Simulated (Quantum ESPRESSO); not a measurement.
# Carriers in ZnS (2H polytype, cell built by hand), part 3 of 7

Wanted: the gap, valleys, effective masses and constant-relaxation-time transport of ZnS (2H polytype, cell built by hand).

Quantum ESPRESSO 7.5; DFT PBEsol, scalar-relativistic, plane waves, GBRV ultrasoft pseudopotentials.

So far, gap on the ground-state mesh (eV): step 2 (a first look on a coarse mesh) 2.04; step 3 (relaxation) 2.16. The relaxed cell has a = 3.778, c = 6.201 Å (conventional setting).

### 4. Ground state

The self-consistent density of the unstrained cell, on which its band runs build.

Input file scf.in:

```
 &control
    calculation='scf',
    prefix='x',
    outdir='./tmp',
    pseudo_dir='./pseudo',
    tprnfor=.true.,
    tstress=.true.,
 /
 &system
    ibrav=0,
    nat=4,
    ntyp=2,
    ecutwfc=45.0,
    ecutrho=270.0,
    occupations='fixed',
    nbnd=28,
 /
 &electrons
    conv_thr=1.0d-12,
    mixing_beta=0.7,
    electron_maxstep=100,
 /
ATOMIC_SPECIES
 Zn     65.3800  Zn.upf
 S      32.0600  S.upf
CELL_PARAMETERS angstrom
     3.777874312    0.000000000    0.000000000
    -1.888937156    3.271735126    0.000000000
     0.000000000    0.000000000    6.201230615
ATOMIC_POSITIONS crystal
 Zn     0.333333333   0.666666667   0.000432228
 Zn     0.666666667   0.333333333   0.500432228
 S      0.333333333   0.666666667   0.374567772
 S      0.666666667   0.333333333   0.874567772
K_POINTS automatic
 9 9 4 0 0 0
```

Launch:

```sh
> OMP_NUM_THREADS=1 mpirun -n 4 pw.x -nk 4 -in scf.in > scf.out
```

What it wrote:

```text
[banner, memory and clock lines left out]
Program PWSCF v.7.5

     Message from routine setup:
     using ibrav=0 with symmetry is DISCOURAGED, use correct ibrav instead

     G-vector sticks info

     bravais-lattice index     =            0
     lattice parameter (alat)  =       7.1391  a.u.
     unit-cell volume          =     517.2496 (a.u.)^3
     number of atoms/cell      =            4
     number of atomic types    =            2
     number of electrons       =        52.00
     number of Kohn-Sham states=           28
     kinetic-energy cutoff     =      45.0000  Ry
     charge density cutoff     =     270.0000  Ry
     scf convergence threshold =      1.0E-12
     mixing beta               =       0.7000
     number of iterations used =            8  plain     mixing
     Exchange-correlation= SLA  PW   PSX  PSC
                           (   1   4  10   8   0   0   0)

     celldm(1)=   7.139148  celldm(2)=   0.000000  celldm(3)=   0.000000
     celldm(4)=   0.000000  celldm(5)=   0.000000  celldm(6)=   0.000000

     crystal axes: (cart. coord. in units of alat)
               a(1) = (   1.000000   0.000000   0.000000 )
               a(2) = (  -0.500000   0.866025   0.000000 )
               a(3) = (   0.000000   0.000000   1.641460 )

     reciprocal axes: (cart. coord. in units 2 pi/alat)
               b(1) = (  1.000000  0.577350 -0.000000 )
               b(2) = (  0.000000  1.154701  0.000000 )
               b(3) = (  0.000000 -0.000000  0.609214 )

     PseudoPot. # 1 for Zn read from file:
     ./pseudo/Zn.upf
     Pseudo is Ultrasoft, Zval = 20.0
     Using radial grid of  943 points,  6 beta functions with:
                l(1) =   0
                l(2) =   0
                l(3) =   1
                l(4) =   1
                l(5) =   2
                l(6) =   2
     Q(r) pseudized with  8 coefficients,  rinner =    1.100   1.100   1.100
                                                       1.100   1.100

     PseudoPot. # 2 for S  read from file:
     ./pseudo/S.upf
     Pseudo is Ultrasoft + core correction, Zval =  6.0
     Using radial grid of  907 points,  6 beta functions with:
                l(1) =   0
                l(2) =   0
                l(3) =   1
                l(4) =   1
                l(5) =   2
                l(6) =   2
     Q(r) pseudized with  8 coefficients,  rinner =    1.300   1.300   1.300
                                                       1.300   1.300

     atomic species   valence    mass     pseudopotential
     Zn               20.00    65.38000     Zn( 1.00)
     S                 6.00    32.06000     S ( 1.00)

     12 Sym. Ops. (no inversion) found ( 6 have fractional translation)

   Cartesian axes

     site n.     atom                  positions (alat units)
         1        Zn     tau(   1) = (  -0.0000000   0.5773503   0.0007095  )
         2        Zn     tau(   2) = (   0.5000000   0.2886751   0.8214396  )
         3        S      tau(   3) = (  -0.0000000   0.5773503   0.6148381  )
         4        S      tau(   4) = (   0.5000000   0.2886751   1.4355683  )

     number of k points=    36
                       cart. coord. in units 2pi/alat
        k(    1) = (   0.0000000   0.0000000   0.0000000), wk =   0.0061728
        k(    2) = (   0.0000000   0.0000000   0.1523034), wk =   0.0123457
        k(    3) = (   0.0000000   0.0000000  -0.3046068), wk =   0.0061728
        k(    4) = (   0.0000000   0.1283001   0.0000000), wk =   0.0370370
        k(    5) = (   0.0000000   0.1283001   0.1523034), wk =   0.0740741
        k(    6) = (   0.0000000   0.1283001  -0.3046068), wk =   0.0370370
        k(    7) = (   0.0000000   0.2566001   0.0000000), wk =   0.0370370
        k(    8) = (   0.0000000   0.2566001   0.1523034), wk =   0.0740741
        k(    9) = (   0.0000000   0.2566001  -0.3046068), wk =   0.0370370
        k(   10) = (   0.0000000   0.3849002   0.0000000), wk =   0.0370370
        k(   11) = (   0.0000000   0.3849002   0.1523034), wk =   0.0740741
        k(   12) = (   0.0000000   0.3849002  -0.3046068), wk =   0.0370370
        k(   13) = (   0.0000000   0.5132002   0.0000000), wk =   0.0370370
        k(   14) = (   0.0000000   0.5132002   0.1523034), wk =   0.0740741
        k(   15) = (   0.0000000   0.5132002  -0.3046068), wk =   0.0370370
        k(   16) = (   0.1111111   0.1924501   0.0000000), wk =   0.0370370
[...]
k(   29) = (   0.2222222   0.3849002   0.1523034), wk =   0.0740741
        k(   30) = (   0.2222222   0.3849002  -0.3046068), wk =   0.0370370
        k(   31) = (   0.2222222   0.5132002   0.0000000), wk =   0.0740741
        k(   32) = (   0.2222222   0.5132002   0.1523034), wk =   0.1481481
        k(   33) = (   0.2222222   0.5132002  -0.3046068), wk =   0.0740741
        k(   34) = (   0.3333333   0.5773503   0.0000000), wk =   0.0123457
        k(   35) = (   0.3333333   0.5773503   0.1523034), wk =   0.0246914
        k(   36) = (   0.3333333   0.5773503  -0.3046068), wk =   0.0123457

     Dense  grid:    38719 G-vectors     FFT dimensions: (  40,  40,  64)

     Smooth grid:    21171 G-vectors     FFT dimensions: (  32,  32,  54)

     Initial potential from superposition of free atoms

     starting charge      51.9997, renormalised to      52.0000
     Starting wfcs are   34 randomized atomic wfcs

     per-process dynamical memory:    57.8 Mb

     Self-consistent Calculation

     iteration #  1     ecut=    45.00 Ry     beta= 0.70
     Davidson diagonalization with overlap
     ethr =  1.00E-02,  avg # of iterations =  2.7

     Threshold (ethr) on eigenvalues was too large:
     Diagonalizing with lowered threshold

     Davidson diagonalization with overlap
     ethr =  3.75E-04,  avg # of iterations =  2.1

     total energy              =    -970.65808784 Ry
     estimated scf accuracy    <       0.19604629 Ry

     iteration #  2     ecut=    45.00 Ry     beta= 0.70
     Davidson diagonalization with overlap
     ethr =  3.77E-04,  avg # of iterations =  3.2

     total energy              =    -970.70516268 Ry
     estimated scf accuracy    <       0.17104615 Ry

     iteration #  3     ecut=    45.00 Ry     beta= 0.70
     Davidson diagonalization with overlap
     ethr =  3.29E-04,  avg # of iterations =  2.0

     total energy              =    -970.74114425 Ry
     estimated scf accuracy    <       0.00484143 Ry

     iteration #  4     ecut=    45.00 Ry     beta= 0.70
     Davidson diagonalization with overlap
     ethr =  9.31E-06,  avg # of iterations =  5.9

     total energy              =    -970.74251726 Ry
     estimated scf accuracy    <       0.00033627 Ry

[...]
-117.5945-117.5945 -71.9239 -71.9239 -71.9239 -71.9239 -71.9231 -71.9231
    -5.8540  -5.8540   0.5914   0.5914   0.6336   0.6336   0.6336   0.6336
     1.1190   1.1190   1.1190   1.1190   4.1075   4.1075   6.5897   6.5897
     6.5897   6.5897  10.5891  10.5891

          k = 0.0000 0.1283 0.0000 (  2653 PWs)   bands (ev):

  -117.5945-117.5945 -71.9240 -71.9240 -71.9240 -71.9239 -71.9233 -71.9232
    -6.2212  -5.2544   0.5852   0.6042   0.6161   0.6933   0.7106   1.0576
     1.0695   1.0906   1.1587   1.3528   1.6340   5.4688   5.9358   6.3344
     6.8806   6.9744   9.9220  10.7060

          k = 0.0000 0.1283 0.1523 (  2646 PWs)   bands (ev):

  -117.5945-117.5945 -71.9240 -71.9240 -71.9239 -71.9239 -71.9233 -71.9232
    -6.0988  -5.4193   0.5663   0.6187   0.6261   0.6699   0.6927   0.8076
     1.0781   1.0852   1.1483   1.1611   2.6033   5.5424   5.6688   6.0735
     6.5830   6.8048  10.6150  10.8590

          k = 0.0000 0.1283-0.3046 (  2636 PWs)   bands (ev):

  -117.5945-117.5945 -71.9240 -71.9240 -71.9240 -71.9240 -71.9232 -71.9232
    -5.7798  -5.7798   0.5779   0.5779   0.6555   0.6555   0.6579   0.6579
     1.1193   1.1193   1.1194   1.1194   4.0819   4.0819   6.0589   6.0589
     6.4235   6.4235  11.1506  11.1506

          k = 0.0000 0.2566 0.0000 (  2645 PWs)   bands (ev):

  -117.5945-117.5945 -71.9241 -71.9240 -71.9240 -71.9239 -71.9233 -71.9232
    -5.9763  -5.1303   0.5719   0.6393   0.6557   0.7350   0.7774   1.0273
     1.0486   1.0770   1.1686   1.3918   1.9605   4.2418   5.1056   5.4819
     6.5229   6.6896  10.8150  11.1333

          k = 0.0000 0.2566 0.1523 (  2646 PWs)   bands (ev):

  -117.5945-117.5945 -71.9240 -71.9240 -71.9240 -71.9240 -71.9233 -71.9232
    -5.8656  -5.2692   0.5544   0.6325   0.6705   0.7144   0.7564   0.8439
     1.0654   1.0909   1.1556   1.2035   2.7194   4.4383   4.7341   5.6388
     6.2639   6.4864  10.8185  11.4618

          k = 0.0000 0.2566-0.3046 (  2644 PWs)   bands (ev):

  -117.5945-117.5945 -71.9241 -71.9241 -71.9240 -71.9240 -71.9232 -71.9232
[...]
6.0403   6.0403  11.3814  11.3814

          k = 0.0000 0.3849 0.0000 (  2643 PWs)   bands (ev):

  -117.5945-117.5945 -71.9241 -71.9240 -71.9240 -71.9240 -71.9233 -71.9232
[...]
5.9496   6.3748  10.8162  11.2439

          k = 0.0000 0.3849 0.1523 (  2644 PWs)   bands (ev):

  -117.5945-117.5945 -71.9241 -71.9240 -71.9240 -71.9240 -71.9233 -71.9232
[...]
5.9790   6.1464  10.5271  11.2102

          k = 0.0000 0.3849-0.3046 (  2630 PWs)   bands (ev):

  -117.5945-117.5945 -71.9240 -71.9240 -71.9240 -71.9240 -71.9232 -71.9232
[...]
5.6503   5.6503  10.8596  10.8596

          k = 0.0000 0.5132 0.0000 (  2648 PWs)   bands (ev):

  -117.5945-117.5945 -71.9241 -71.9241 -71.9240 -71.9240 -71.9233 -71.9233
[...]
5.3853   6.1769  10.6143  11.2867

          k = 0.0000 0.5132 0.1523 (  2627 PWs)   bands (ev):

  -117.5945-117.5945 -71.9241 -71.9240 -71.9240 -71.9240 -71.9232 -71.9232
[...]
5.6493   5.9357  10.4187  10.8057

          k = 0.0000 0.5132-0.3046 (  2640 PWs)   bands (ev):

  -117.5945-117.5945 -71.9241 -71.9241 -71.9240 -71.9240 -71.9232 -71.9232
[...]
5.4135   5.4135  10.5322  10.5322

          k = 0.1111 0.1925 0.0000 (  2651 PWs)   bands (ev):

  -117.5945-117.5945 -71.9241 -71.9240 -71.9240 -71.9240 -71.9233 -71.9232
[...]
6.6539   6.6771  10.6751  11.4198

          k = 0.1111 0.1925 0.1523 (  2646 PWs)   bands (ev):

[...]
k = 0.1111 0.1925-0.3046 (  2646 PWs)   bands (ev):

[...]
k = 0.1111 0.3208 0.0000 (  2642 PWs)   bands (ev):

[...]
k = 0.1111 0.3208 0.1523 (  2644 PWs)   bands (ev):

[...]
k = 0.1111 0.3208-0.3046 (  2634 PWs)   bands (ev):

[...]
k = 0.1111 0.4491 0.0000 (  2631 PWs)   bands (ev):

[...]
k = 0.1111 0.4491 0.1523 (  2629 PWs)   bands (ev):

[...]
k = 0.1111 0.4491-0.3046 (  2624 PWs)   bands (ev):

[...]
k = 0.1111 0.5774 0.0000 (  2642 PWs)   bands (ev):

[...]
k = 0.1111 0.5774 0.1523 (  2640 PWs)   bands (ev):

[...]
k = 0.1111 0.5774-0.3046 (  2624 PWs)   bands (ev):

[...]
k = 0.2222 0.3849 0.0000 (  2622 PWs)   bands (ev):

[...]
k = 0.2222 0.3849 0.1523 (  2628 PWs)   bands (ev):

  -117.5945-117.5945 -71.9240 -71.9240 -71.9240 -71.9240 -71.9232 -71.9232
[...]
5.3269   5.9058  11.4683  12.0256

          k = 0.2222 0.3849-0.3046 (  2630 PWs)   bands (ev):

  -117.5945-117.5945 -71.9240 -71.9240 -71.9240 -71.9240 -71.9232 -71.9232
[...]
5.4687   5.4687  11.5058  11.5058

          k = 0.2222 0.5132 0.0000 (  2631 PWs)   bands (ev):

  -117.5945-117.5945 -71.9241 -71.9240 -71.9240 -71.9240 -71.9232 -71.9232
[...]
5.1344   5.2298  11.3774  12.4820

          k = 0.2222 0.5132 0.1523 (  2627 PWs)   bands (ev):

  -117.5945-117.5945 -71.9241 -71.9240 -71.9240 -71.9240 -71.9232 -71.9232
[...]
4.9059   5.5452  11.4563  12.1571

          k = 0.2222 0.5132-0.3046 (  2640 PWs)   bands (ev):

  -117.5945-117.5945 -71.9241 -71.9241 -71.9240 -71.9240 -71.9232 -71.9232
    -5.0836  -5.0836   0.6668   0.6668   0.7865   0.7865   0.9216   0.9216
     1.1064   1.1064   1.3791   1.3791   2.2477   2.2477   4.2408   4.2408
     5.5934   5.5934  11.3603  11.3603

          k = 0.3333 0.5774 0.0000 (  2616 PWs)   bands (ev):

  -117.5945-117.5945 -71.9240 -71.9240 -71.9240 -71.9240 -71.9232 -71.9232
    -5.0542  -5.0542   0.6094   0.8219   0.8219   0.9496   1.0222   1.0222
     1.0816   1.0982   1.3457   1.3457   2.6234   2.6234   3.0211   4.6272
     4.6272   4.8779  11.1014  13.0258

          k = 0.3333 0.5774 0.1523 (  2625 PWs)   bands (ev):

  -117.5945-117.5945 -71.9240 -71.9240 -71.9240 -71.9240 -71.9232 -71.9232
    -5.0453  -5.0453   0.6496   0.7697   0.7697   0.8956   1.0001   1.0001
     1.0756   1.0774   1.4061   1.4061   2.3643   2.3643   3.2655   4.5454
     5.1484   5.1484  11.7436  12.2505

          k = 0.3333 0.5774-0.3046 (  2634 PWs)   bands (ev):

  -117.5945-117.5945 -71.9240 -71.9240 -71.9240 -71.9240 -71.9232 -71.9232
    -5.0364  -5.0364   0.7143   0.7143   0.7612   0.7612   0.9866   0.9866
     1.0695   1.0695   1.4681   1.4681   2.1630   2.1630   3.8652   3.8652
     5.6521   5.6521  11.4897  11.4897

     highest occupied, lowest unoccupied level (ev):     7.0848    9.2494

!    total energy              =    -970.74255102 Ry
     estimated scf accuracy    <          2.7E-13 Ry

     The total energy is the sum of the following terms:
     one-electron contribution =    -902.73480573 Ry
     hartree contribution      =     465.30397930 Ry
     xc contribution           =    -100.31068675 Ry
     ewald contribution        =    -433.00103785 Ry

     convergence has been achieved in  12 iterations

     Forces acting on atoms (cartesian axes, Ry/au):

     atom    1 type  1   force =     0.00000000    0.00000000   -0.00000323
     atom    2 type  1   force =     0.00000000    0.00000000   -0.00000323
     atom    3 type  2   force =     0.00000000    0.00000000    0.00000323
     atom    4 type  2   force =     0.00000000    0.00000000    0.00000323

     Total force =     0.000006     Total SCF correction =     0.000000

     Computing stress (Cartesian axis) and pressure

          total   stress  (Ry/bohr**3)                   (kbar)     P=        0.45
   0.00000312  -0.00000000   0.00000000            0.46       -0.00        0.00
   0.00000000   0.00000312   0.00000000            0.00        0.46        0.00
   0.00000000   0.00000000   0.00000301            0.00        0.00        0.44

     XML data file, charge density, pseudopotentials, collected wavefunctions
```

Wall time 24 s (4 MPI ranks of Intel Xeon at 2.70GHz, shared host); peak memory 0.11 GiB.

This step gave:

- pressure: 0.04533 GPa
- gap on the ground-state mesh: 2.165 eV

At this level the gap is 2.16 eV on the k-mesh of the self-consistent run, which can miss the band edges.

[end of part 3 of 7]

[Launcher and loader lines and one remark on files are left out of these logs.]

[Logs are printed without paths, hosts, clocks, repeated set-up lines and the standing remarks that a program may print on its own settings, such as how far it seeks lower states.]

[Hosts, paths, dates, database ids (printed as entryN), source tags and the programs' standing remarks are cut or masked in the printed files.]
